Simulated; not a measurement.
## Sb (R-3m, 2 atoms in the cell) under biaxial strain in the (0001) plane, that of a and b

Aim: how do the optical modes of Sb (R-3m, 2 atoms in the cell) shift and split under this strain?

Method: DFT LDA, scalar-relativistic, plane waves, PAW; PAW set soft_1.

### 1. Starting point

It takes space group R-3m (No. 166, trigonal). The conventional cell has a = 4.308 Å, b = 4.308 Å, c = 11.274 Å, α = 90.00°, β = 90.00°, γ = 120.00°. Nearest to Sb lie 3 Sb at 2.91 Å.

### 2. Relaxation

Harmonic phonons are second derivatives at a point where the forces vanish, and they are wanted at zero stress, so atoms and cell are relaxed first.

Input file input.yaml:

```yaml
crystal:
  lattice:
    - [2.1542, 1.2437279499, 3.758]
    - [-2.1542, 1.2437279499, 3.758]
    - [0.0, -2.4874558998, 3.758]
  atoms:
    - { symbol: Sb, position: [0.23349, 0.23349, 0.23349] }
    - { symbol: Sb, position: [0.76651, 0.76651, 0.76651] }
kpoints:
  mp_grid: { grid: [12, 12, 12] }
hamiltonian:
  xc: lda
  pseudopotentials: { kind: paw, paw: { folder: soft_1 }, xc_functional: pbe }
scf:
  occupations: { method: gaussian, width: 0.1 }
output:
  forces: true
  stress: true
  eigenvalues: true
  write_density: true
  write_potential: true
  elf: true
  volumetric_format: npy
relax:
  adjacent_minimum: "off"
  f_tol: 0.005
  max_steps: 80
  cell: { stress_tol: 0.05 }
```

Run with:

```console
dft run input.yaml --threads 4 --pin off --max-ram 10240MiB --backend cpu --events-out ev --progress --plain --runs-dir out
```

Numbers of over 12 decimals in the logs are rounded to 6 here.

What it wrote:

```text
Engine: dft, x86_64-unknown-linux-gnu
Pseudopotentials: kind: paw
Pseudopotential: Sb, paw, valence charge 15, recommended cutoff 420 eV (normal), soft_1/Sb.paw
Functional definition: SPW92
  exchange = slater_x
  correlation = pw_c
Crystal: 2 atoms, lattice volume = 60.411 Å³
Basis set: ecut = 420 eV, 1195 PW (Γ)
Bands: 19, of which v1, the nominal top of the filled ones, is band 15 counted from 1 (14 counted from 0)
Symmetry: 12 space group operations
Space group: R-3m (ITA 166), of the structure as read, at distance tolerance 3.9e-5 Å
k-points: 189 of 1728
Non-local potential: Sb, projectors of the file, l = 0: 2, l = 1: 2, l = 2: 2, l = 3: 1
PAW form: soft (Blöchl's): semilocal exchange-correlation on the pseudo side does not see the compensation charge
PAW frozen core: Sb, regenerated for the run's functional, and the local potential with it (the file was generated under x = pbe(κ = 0.804, μ = 0.219515), c = pbe(β = 0.066725))
PAW one-centre angular grid: Sb, 590 points (default); XC on 64 Gauss nodes
Initial density: superposition of atomic densities (chi_scale 0.1, normalization cell)
Initial wavefunctions: pseudopotential atomic-orbital guess
Functional: x = slater, c = lda
SCF iter   1: F=—  HF=-12671.787980 eV  |F-HF|=—  |Δ(HF+E_count)|=         —  Δρ=1.51e-2  dr2=1.13e-1  ethr=3.10e-3  ⟨swp⟩=6.1  Hψ=19486  notcnv=0
preconditioner: auto → none  [insulator: Δε(μ)=0.140 eV  Ē_g=8.702 eV  σ=0.100 eV  W_gap=0.63  n_scr=14 (ndim 8)  ℏωp=15.1 eV  f_vac=0.000  D(μ)=0.11/eV (n_scr^D=0)  ε∞_Penn≈4.0]
SCF iter   2: F=—  HF=-12671.762432 eV  |F-HF|=—  |Δ(HF+E_count)|=   2.55e-2  Δρ=6.87e-3  dr2=2.25e-2  ethr=3.77e-4  ⟨swp⟩=1.3  Hψ=5210  notcnv=0
SCF iter   3: F=—  HF=-12671.758721 eV  |F-HF|=—  |Δ(HF+E_count)|=   3.71e-3  Δρ=5.67e-4  dr2=1.67e-4  ethr=7.51e-5  ⟨swp⟩=2.3  Hψ=5368  notcnv=0
SCF iter   4: F=—  HF=-12671.758720 eV  |F-HF|=—  |Δ(HF+E_count)|=   8.48e-7  Δρ=2.75e-4  dr2=4.78e-5  ethr=5.56e-7  ⟨swp⟩=2.0  Hψ=6429  notcnv=0
SCF iter   5: F=—  HF=-12671.758707 eV  |F-HF|=—  |Δ(HF+E_count)|=   1.31e-5  Δρ=5.91e-5  dr2=1.52e-6  ethr=1.59e-7  ⟨swp⟩=2.4  Hψ=6010  notcnv=0
SCF iter   6: F=-12671.758706 eV  HF=-12671.758706 eV  |F-HF|=1.97e-8  |Δ(HF+E_count)|=   2.41e-7  Δρ=1.12e-5  dr2=5.69e-8  ethr=3.33e-10  ⟨swp⟩=11.1  Hψ=28781  notcnv=0
SCF 1 converged in 6 iterations: F = -12671.758706 eV  dr2 = 5.69e-8
  greatest PAW one-centre occupation: 0.997 electrons in one spin orbital (limit 2), on the Sb atom at site 1 (counted from 0), in its partial waves of l = 2
relax step   1: F+E_penalty+E_count = -12671.75870633 eV  Δ(F+E_penalty+E_count) = +0.000e0 eV  max|allowed force component| = 4.709e-2 eV/Å  Δτ_max = 0.0000 Å  P = -1.169 GPa  Ω = 60.411 Å³  (6 SCF iters, dr2 threshold 1.00e-7 eV, accepted)
Crystal: 2 atoms, lattice volume = 58.084 Å³
Basis set: ecut = 420 eV, 1141 PW (Γ)
Initial density: handed on by an earlier stage of this run
Initial wavefunctions: those handed on with the density
iter 1 solved again at ethr=2.02e-6 eV; its pass at ethr=3.10e-3 eV (dr2=6.06e-4 eV) is discarded
SCF iter   1: F=—  HF=-12671.766345 eV  |F-HF|=—  |Δ(HF+E_count)|=         —  Δρ=1.12e-3  dr2=5.59e-4  ethr=2.02e-6  ⟨swp⟩=2.7  Hψ=25244  notcnv=0
preconditioner: auto → none  [insulator: Δε(μ)=0.135 eV  Ē_g=8.849 eV  σ=0.100 eV  W_gap=0.62  n_scr=14 (ndim 8)  ℏωp=15.4 eV  f_vac=0.000  D(μ)=0.14/eV (n_scr^D=0)  ε∞_Penn≈4.0]
SCF iter   2: F=—  HF=-12671.766283 eV  |F-HF|=—  |Δ(HF+E_count)|=   6.19e-5  Δρ=4.99e-4  dr2=1.08e-4  ethr=1.86e-6  ⟨swp⟩=2.0  Hψ=6392  notcnv=0
SCF iter   3: F=—  HF=-12671.766288 eV  |F-HF|=—  |Δ(HF+E_count)|=   5.04e-6  Δρ=1.35e-4  dr2=1.19e-5  ethr=3.60e-7  ⟨swp⟩=2.0  Hψ=3988  notcnv=0
iter 4 did not close the SCF: its close was put off for the readings that it lacked (scf_convergence_deferred on its scf_iter line)
SCF iter   4: F=-12671.766285 eV  HF=-12671.766285 eV  |F-HF|=7.72e-9  |Δ(HF+E_count)|=   2.46e-6  Δρ=2.30e-5  dr2=1.29e-7  ethr=3.95e-8  ⟨swp⟩=2.0  Hψ=6429  notcnv=0
iter 5 did not close the SCF: its close was put off for the readings that it lacked (scf_convergence_deferred on its scf_iter line)
SCF iter   5: F=-12671.766285 eV  HF=-12671.766285 eV  |F-HF|=3.69e-9  |Δ(HF+E_count)|=   1.02e-8  Δρ=4.66e-6  dr2=6.73e-9  ethr=4.30e-10  ⟨swp⟩=2.9  Hψ=6749  notcnv=0
SCF iter   6: F=-12671.766285 eV  HF=-12671.766285 eV  |F-HF|=2.91e-11  |Δ(HF+E_count)|=   1.80e-9  Δρ=4.31e-7  dr2=7.27e-11  ethr=2.24e-11  ⟨swp⟩=6.4  Hψ=20686  notcnv=0
SCF 2 converged in 6 iterations: F = -12671.766285 eV  dr2 = 7.27e-11
relax step   2: F+E_penalty+E_count = -12671.76628530 eV  Δ(F+E_penalty+E_count) = -7.579e-3 eV  max|allowed force component| = 8.291e-2 eV/Å  Δτ_max = 0.0173 Å  P = +0.677 GPa  Ω = 58.084 Å³  energy of the carried Pulay correction = +3.294e-4 eV  (6 SCF iters, dr2 threshold 2.00e-7 eV, accepted)
Crystal: 2 atoms, lattice volume = 58.458 Å³
Basis set: ecut = 420 eV, 1153 PW (Γ)
iter 1 solved again at ethr=3.67e-7 eV; its pass at ethr=3.10e-3 eV (dr2=1.10e-4 eV) is discarded
SCF iter   1: F=—  HF=-12671.768887 eV  |F-HF|=—  |Δ(HF+E_count)|=         —  Δρ=3.85e-4  dr2=9.25e-5  ethr=3.67e-7  ⟨swp⟩=2.9  Hψ=24486  notcnv=0
preconditioner: auto → none  [insulator: Δε(μ)=0.130 eV  Ē_g=8.808 eV  σ=0.100 eV  W_gap=0.54  n_scr=14 (ndim 8)  ℏωp=15.4 eV  f_vac=0.001  D(μ)=0.12/eV (n_scr^D=0)  ε∞_Penn≈4.0]
SCF iter   2: F=—  HF=-12671.768867 eV  |F-HF|=—  |Δ(HF+E_count)|=   2.00e-5  Δρ=1.71e-4  dr2=1.44e-5  ethr=3.08e-7  ⟨swp⟩=1.8  Hψ=4381  notcnv=0
SCF iter   3: F=—  HF=-12671.768866 eV  |F-HF|=—  |Δ(HF+E_count)|=   1.51e-6  Δρ=2.84e-5  dr2=2.71e-7  ethr=4.81e-8  ⟨swp⟩=2.4  Hψ=4799  notcnv=0
iter 4 did not close the SCF: its close was put off for the readings that it lacked (scf_convergence_deferred on its scf_iter line)
SCF iter   4: F=-12671.768866 eV  HF=-12671.768866 eV  |F-HF|=7.71e-9  |Δ(HF+E_count)|=   2.83e-8  Δρ=9.14e-6  dr2=2.62e-8  ethr=9.02e-10  ⟨swp⟩=2.0  Hψ=6429  notcnv=0
iter 5 did not close the SCF: its close was put off for the readings that it lacked (scf_convergence_deferred on its scf_iter line)
SCF iter   5: F=-12671.768866 eV  HF=-12671.768866 eV  |F-HF|=2.01e-9  |Δ(HF+E_count)|=  1.60e-10  Δρ=1.65e-6  dr2=2.19e-9  ethr=8.73e-11  ⟨swp⟩=2.1  Hψ=5844  notcnv=0
SCF iter   6: F=-12671.768866 eV  HF=-12671.768866 eV  |F-HF|=1.82e-12  |Δ(HF+E_count)|=  8.73e-10  Δρ=2.06e-7  dr2=1.17e-11  ethr=7.31e-12  ⟨swp⟩=5.5  Hψ=20401  notcnv=0
SCF 3 converged in 6 iterations: F = -12671.768866 eV  dr2 = 1.17e-11
relax step   3: F+E_penalty+E_count = -12671.76886558 eV  Δ(F+E_penalty+E_count) = -2.580e-3 eV  max|allowed force component| = 2.801e-2 eV/Å  Δτ_max = 0.0042 Å  P = +0.093 GPa  Ω = 58.458 Å³  energy of the carried Pulay correction = +2.755e-4 eV  (6 SCF iters, dr2 threshold 2.00e-7 eV, accepted)
[...]
relax step   4: F+E_penalty+E_count = -12671.76902439 eV  Δ(F+E_penalty+E_count) = -1.588e-4 eV  max|allowed force component| = 4.573e-2 eV/Å  Δτ_max = 0.0104 Å  P = -0.077 GPa  Ω = 58.350 Å³  energy of the carried Pulay correction = +2.911e-4 eV  (5 SCF iters, dr2 threshold 9.29e-8 eV, accepted)
[...]
relax step   5: F+E_penalty+E_count = -12671.76926490 eV  Δ(F+E_penalty+E_count) = -2.405e-4 eV  max|allowed force component| = 6.460e-3 eV/Å  Δτ_max = 0.0051 Å  P = +0.009 GPa  Ω = 58.355 Å³  energy of the carried Pulay correction = +2.903e-4 eV  (4 SCF iters, dr2 threshold 1.31e-7 eV, accepted)
[...]
relax step   6: F+E_penalty+E_count = -12671.76929372 eV  Δ(F+E_penalty+E_count) = -2.883e-5 eV  max|allowed force component| = 6.247e-4 eV/Å  Δτ_max = 0.0001 Å  P = +0.005 GPa  Ω = 58.369 Å³  energy of the carried Pulay correction = +2.883e-4 eV  (3 SCF iters, dr2 threshold 1.62e-8 eV, accepted)
Initial wavefunctions: pseudopotential atomic-orbital guess (no wavefunctions were taken with the density)
iter 1 solved again at ethr=4.78e-7 eV; its pass at ethr=3.10e-3 eV (dr2=1.43e-4 eV) is discarded
SCF iter   1: F=—  HF=-12671.769027 eV  |F-HF|=—  |Δ(HF+E_count)|=         —  Δρ=3.95e-5  dr2=2.49e-7  ethr=4.78e-7  ⟨swp⟩=3.2  Hψ=28762  notcnv=0
SCF iter   2: F=—  HF=-12671.769027 eV  |F-HF|=—  |Δ(HF+E_count)|=   4.86e-7  Δρ=1.95e-5  dr2=4.90e-8  ethr=8.29e-10  ⟨swp⟩=2.6  Hψ=6565  notcnv=0
SCF iter   3: F=—  HF=-12671.769027 eV  |F-HF|=—  |Δ(HF+E_count)|=   3.47e-9  Δρ=3.34e-6  dr2=3.36e-9  ethr=1.63e-10  ⟨swp⟩=2.0  Hψ=5793  notcnv=0
SCF iter   4: F=—  HF=-12671.769027 eV  |F-HF|=—  |Δ(HF+E_count)|=  7.08e-10  Δρ=9.00e-7  dr2=3.95e-10  ethr=1.12e-11  ⟨swp⟩=2.0  Hψ=6346  notcnv=0
SCF iter   5: F=—  HF=-12671.769027 eV  |F-HF|=—  |Δ(HF+E_count)|=  6.73e-11  Δρ=3.35e-7  dr2=8.02e-11  ethr=1.32e-12  ⟨swp⟩=2.4  Hψ=4278  notcnv=0
SCF iter   6: F=-12671.769027 eV  HF=-12671.769027 eV  |F-HF|=0.00e0  |Δ(HF+E_count)|=  2.73e-11  Δρ=6.02e-8  dr2=2.73e-12  ethr=1.00e-12  ⟨swp⟩=6.1  Hψ=16742  notcnv=0
SCF 7 converged in 6 iterations: F = -12671.769027 eV  dr2 = 2.73e-12
relax step   7: F+E_penalty+E_count = -12671.76902721 eV  Δ(F+E_penalty+E_count) = +2.665e-4 eV  max|allowed force component| = 7.448e-4 eV/Å  Δτ_max = 0.0000 Å  P = +0.003 GPa  Ω = 58.369 Å³  stress off target by 3.59e-3 GPa  SCF on the basis re-selected at this cell (its energy is not comparable with the rows above)  (6 SCF iters)
basis re-selected at this cell: Δ(F+E_penalty+E_count) = +2.665e-4 eV, ΔP = -0.002 GPa vs the last step (what re-selecting the basis moved, of the pressure what is left beyond the Pulay correction that the steps carried, after the strain that the cell walked since its last selection, with what the two solves' SCF thresholds leave and, on support functions, any second-order correction that the steps lacked; it is no measure of the basis error at this ecutwfc). The dense FFT grid was sized anew with the basis: this SCF ran on 30×30×30 points, the steps before it on 32×32×32, so part of this shift can come from that change (see relax.cell in the input reference). [rest of the remark cut]
SCF converged after 6 iterations
Free energy (F): -12671.769027 eV
Harris-Foulkes:  -12671.769027 eV  (|F-HF|=0.00e0)
Internal energy: -12671.768403 eV  (E = F + TS)
E sigma→0 (E₀):  -12671.768715 eV
Entropy (-TS):   -0.000624 eV (-0.312 meV/atom)
Fermi energy:    10.415979 eV
--- Per-component energies (eV) ---
  E_band       = -325.092371
  E_kinetic    = 328.813476
  E_local      = -3115.529862  (includes V_loc(G=0)·N_el)
  E_nonlocal   = 787.603621
  E_hartree    = 1287.965623
  E_xc         = -198.072865
  E_vxc        = -183.706096  (∫ρ·V_xc dr)
  E_paw        = -8789.639819  (= ΣΔE_a)
  E_vpaw       = -718.204953  (= ΣTr[D̂ρ^β])
  E_aug_tail   = 0.000249  (compensation charges beyond the density's cutoff)
  E_ewald      = -2974.026447
  E_core_change = 1.117622  (= ΣΔE_core)
  E_smearing   = -0.000624  (= −TS)
  E_closure    = -0.000000  (closes the sum)
  Σ components = -12671.769027   (vs F -12671.769027, Δ=0.00e0)
--- Forces (eV/Å), atoms counted from 1 ---
  atom   1  Sb     0.00000000     0.00000000     0.00074479
  atom   2  Sb    -0.00000000    -0.00000000    -0.00074479
  max |Σ_I F_I| component: 5.78e-19 eV/Å
--- Stress (GPa, compression-positive) ---
        0.002597      -0.000000      -0.000000
       -0.000000       0.002597      -0.000000
       -0.000000      -0.000000       0.003591
  P = ⅓ Tr σ = 0.0029 GPa (0.029 kbar)
--- Band table (eV; the first three rows and the last of 189) ---
  k-point 0: bands = [... 11 lower, 5.7093, 8.4777, 8.6172, 8.6172, 12.8275, 13.3120, 13.3120, 15.5323]
  k-point 1: bands = [... 11 lower, 5.3215, 8.5006, 8.6089, 8.8075, 12.7320, 13.0843, 13.0845, 15.2170]
  k-point 2: bands = [... 11 lower, 4.4372, 8.5223, 8.5941, 9.1786, 12.3561, 12.5217, 12.5436, 15.0609]
  k-point 188: bands = [... 11 lower, 1.1842, 9.1954, 9.1954, 9.9898, 10.4081, 10.4081, 11.4053, 17.8437]
--- Relaxed structure (6 steps of the walk, 6 accepted, 1 SCFs on fresh bases) ---
  F+E_penalty+E_count = -12671.76902721 eV   max|allowed force component| = 7.448e-4 eV/Å   (the final SCF, on the basis selected at the relaxed cell)
  cell:  # Å, volume = 58.3689 Å³
    - [2.147247, 1.239714, 3.654488]
    - [-2.147247, 1.239714, 3.654488]
    - [0, -2.479427, 3.654488]
  atoms:
    - { symbol: Sb, position: [0.235874, 0.235874, 0.235874] }
    - { symbol: Sb, position: [0.764126, 0.764126, 0.764126] }
```

Run time: 48 s. Hardware: 4 threads of Intel Xeon at 2.50GHz (Skylake/Cascade Lake), shared host; peak memory 0.52 GiB; 2.9 min of CPU time.

Relaxation path:

| step | energy less that of the first step (eV) | largest force component (eV/Å) | pressure (GPa) | volume (Å³) |
| --- | --- | --- | --- | --- |
| 1 | 0.0000 | 0.0471 | -1.17 | 60.41 |
| 2 | -0.0076 | 0.0829 | 0.68 | 58.08 |
| 3 | -0.0102 | 0.0280 | 0.09 | 58.46 |
| 4 | -0.0103 | 0.0457 | -0.08 | 58.35 |
| 5 | -0.0106 | 0.0065 | 0.01 | 58.35 |
| 6 | -0.0106 | 0.0006 | 0.01 | 58.37 |
| 7* | -0.0103 | 0.0007 | 0.00 | 58.37 |

Relaxation steps marked * repeat the geometry before them on a plane-wave basis chosen anew for their cell, so energy and pressure can jump there.

Forces are held to the 12 operations that the run works with; a distortion that breaks them can't arise in this run.

```
conventional cell, symmetrised  before   after  change
                         a (Å)   4.308   4.294  -0.3 %
                         b (Å)   4.308   4.294  -0.3 %
                         c (Å)  11.274  10.963  -2.8 %
              volume (Å³/atom)   30.21   29.18  -3.4 %
```

The atoms that moved most (Å, as changes of fractional coordinates times the final cell):

```
atom     dx     dy      dz  length
 Sb1  0.000  0.000   0.026   0.026
 Sb2  0.000  0.000  -0.026   0.026
```

Final coordinates:

```
Sb
1.0
     2.14725    1.23971    3.65449
    -2.14725    1.23971    3.65449
     0.00000   -2.47943    3.65449
Sb
2
Direct
  0.23587 0.23587 0.23587
  0.76413 0.76413 0.76413
```

This step gave:

```
pressure          : 0.002929 GPa
volume per atom   : 29.18 Å³
gap on the k-mesh : 0 eV
```

ELF in the ac plane of the conventional cell at fractional y = 0.000, with atoms of Sb within 0.2 Å of it. It is the smooth field of the valence electrons, not physical close to the nuclei.

Values, 24 rows by 14 columns, each cell a mean:
```
0.04 0.05 0.08 0.14 0.24 0.34 0.40 0.41 0.38 0.30 0.19 0.11 0.06 0.05
0.17 0.17 0.19 0.25 0.34 0.42 0.44 0.45 0.43 0.39 0.30 0.22 0.18 0.17
0.35 0.36 0.38 0.40 0.43 0.45 0.44 0.43 0.44 0.44 0.42 0.39 0.37 0.36
0.33 0.37 0.43 0.49 0.50 0.45 0.42 0.41 0.43 0.48 0.50 0.47 0.40 0.35
0.12 0.19 0.33 0.45 0.49 0.40 0.31 0.29 0.34 0.45 0.48 0.40 0.26 0.14
0.06 0.09 0.27 0.42 0.45 0.32 0.17 0.14 0.23 0.40 0.45 0.37 0.18 0.06
0.15 0.22 0.38 0.46 0.42 0.24 0.12 0.10 0.16 0.33 0.46 0.44 0.31 0.17
0.44 0.47 0.50 0.46 0.33 0.22 0.20 0.21 0.21 0.26 0.39 0.49 0.49 0.45
0.51 0.48 0.39 0.29 0.27 0.33 0.40 0.42 0.37 0.30 0.27 0.33 0.43 0.50
0.20 0.17 0.16 0.21 0.32 0.44 0.48 0.49 0.47 0.39 0.26 0.17 0.16 0.19
0.05 0.06 0.11 0.22 0.38 0.49 0.53 0.53 0.52 0.45 0.31 0.16 0.08 0.05
0.03 0.05 0.11 0.24 0.41 0.54 0.60 0.62 0.58 0.49 0.33 0.17 0.07 0.03
0.03 0.05 0.11 0.24 0.40 0.53 0.58 0.59 0.56 0.48 0.33 0.17 0.07 0.04
0.08 0.08 0.11 0.21 0.36 0.47 0.51 0.51 0.50 0.43 0.29 0.16 0.09 0.08
0.32 0.28 0.22 0.22 0.30 0.41 0.47 0.48 0.45 0.36 0.25 0.21 0.25 0.30
0.54 0.53 0.47 0.36 0.27 0.28 0.34 0.35 0.31 0.27 0.30 0.41 0.50 0.54
0.34 0.39 0.47 0.48 0.37 0.21 0.15 0.14 0.17 0.28 0.43 0.49 0.44 0.36
0.08 0.14 0.33 0.44 0.44 0.27 0.13 0.10 0.18 0.36 0.46 0.41 0.24 0.10
0.07 0.10 0.28 0.42 0.46 0.35 0.22 0.19 0.27 0.42 0.46 0.37 0.19 0.06
0.20 0.26 0.37 0.47 0.50 0.43 0.36 0.34 0.38 0.47 0.50 0.43 0.32 0.22
0.37 0.40 0.44 0.48 0.48 0.46 0.43 0.42 0.44 0.47 0.48 0.46 0.42 0.38
0.30 0.30 0.31 0.35 0.40 0.44 0.44 0.44 0.44 0.43 0.38 0.33 0.31 0.30
0.11 0.11 0.14 0.20 0.31 0.39 0.44 0.44 0.42 0.36 0.26 0.17 0.12 0.11
0.03 0.04 0.06 0.12 0.22 0.31 0.38 0.40 0.36 0.27 0.17 0.09 0.05 0.03
```
Columns run along a (4.3 Å), rows up along c (11.0 Å), edges of the conventional cell, whose origin can differ from the input's. Atoms in or near the plane, at fractional coordinates: Sb at (0.00, 0.24), Sb at (0.00, 0.76).

Electrostatic potential energy in the ac plane of the conventional cell at fractional y = 0.000, with atoms of Sb within 0.2 Å of it. With pseudopotentials it is smooth inside the atoms' cores, unlike the true potential.

Ten even steps from '_' (-30 eV) to '@' (14 eV), each cell a mean:
```
@@@@@@@@@@@@@@@@@@@@@@@@@@@@
@@@@@@@@@@%%%%%%%%@@@@@@@@@@
%%%%@@@@@@%%%%%%%%@@@@@@@@%%
--==##%%@@@@%%%%@@@@%%%%**==
____::**%%@@@@@@@@@@%%==..__
______++%%@@@@@@@@@@##::____
____::**%%@@@@@@@@@@%%==..__
==++##%%@@@@@@@@@@@@@@%%**==
%%@@@@@@@@@@@@@@@@@@@@@@@@@@
@@@@@@@@@@@@%%%%%%@@@@@@@@@@
@@@@@@@@@@%%%%%%%%@@@@@@@@@@
@@@@@@@@@@%%%%%%%%@@@@@@@@@@
@@@@@@@@@@%%%%%%%%@@@@@@@@@@
@@@@@@@@@@%%%%%%%%@@@@@@@@@@
@@@@@@@@@@@@%%%%%%@@@@@@@@@@
%%%%%%@@@@@@@@@@@@@@@@@@%%%%
..::++%%@@@@@@@@@@@@%%##==::
____..++%%@@@@@@@@@@##--____
____..++%%@@@@@@@@@@##--____
__..--##%%@@@@@@@@@@%%++::__
**##%%%%@@@@%%%%%%@@@@%%##**
@@@@@@@@@@%%%%%%%%@@@@@@@@@@
@@@@@@@@@@@@%%%%%%@@@@@@@@@@
@@@@@@@@@@@@@@@@@@@@@@@@@@@@
```
Columns run along a (4.3 Å; values clipped at the 3rd and 97th percentile), rows up along c (11.0 Å), edges of the conventional cell, whose origin can differ from the input's. Atoms in or near the plane, at fractional coordinates: Sb at (0.00, 0.24), Sb at (0.00, 0.76).

Valence density in the ac plane of the conventional cell at fractional y = 0.000, with atoms of Sb within 0.2 Å of it. It is the smooth field of the valence electrons, not physical close to the nuclei.

Values in e/Å³, 24 rows by 14 columns, each cell a mean:
```
 0  0  0  0  0  0  0  0  0  0  0  0  0  0
 0  0  0  0  0  0  0  0  0  0  0  0  0  0
 0  0  0  0  0  0  0  0  0  0  0  0  0  0
 1  1  0  0  0  0  0  0  0  0  0  0  0  1
 7  4  1  0  0  0  0  0  0  0  0  1  2  6
14  8  3  1  0  0  0  0  0  0  0  1  5 11
 7  4  1  0  0  0  0  0  0  0  0  1  2  6
 1  1  0  0  0  0  0  0  0  0  0  0  0  1
 0  0  0  0  0  0  0  0  0  0  0  0  0  0
 0  0  0  0  0  0  0  0  0  0  0  0  0  0
 0  0  0  0  0  0  0  0  0  0  0  0  0  0
 0  0  0  0  0  0  0  0  0  0  0  0  0  0
 0  0  0  0  0  0  0  0  0  0  0  0  0  0
 0  0  0  0  0  0  0  0  0  0  0  0  0  0
 0  0  0  0  0  0  0  0  0  0  0  0  0  0
 0  0  0  0  0  0  0  0  0  0  0  0  0  0
 2  1  1  0  0  0  0  0  0  0  0  0  1  2
10  6  2  1  0  0  0  0  0  0  0  1  3  8
13  8  2  1  0  0  0  0  0  0  0  1  4 11
 4  2  1  0  0  0  0  0  0  0  0  1  1  3
 0  0  0  0  0  0  0  0  0  0  0  0  0  0
 0  0  0  0  0  0  0  0  0  0  0  0  0  0
 0  0  0  0  0  0  0  0  0  0  0  0  0  0
 0  0  0  0  0  0  0  0  0  0  0  0  0  0
```
Columns run along a (4.3 Å), rows up along c (11.0 Å), edges of the conventional cell, whose origin can differ from the input's. Atoms in or near the plane, at fractional coordinates: Sb at (0.00, 0.24), Sb at (0.00, 0.76).

In this step the volume went from 30.21 to 29.18 Å³/atom.

(Continued in part 2 of 3.)

[Logs are printed without paths, hosts, clocks, repeated set-up lines and the standing remarks that a program may print on its own settings, such as how far it seeks lower states.]

[Hosts, paths, dates, database ids (printed as entryN), source tags and the programs' standing remarks are cut or masked in the printed files.]
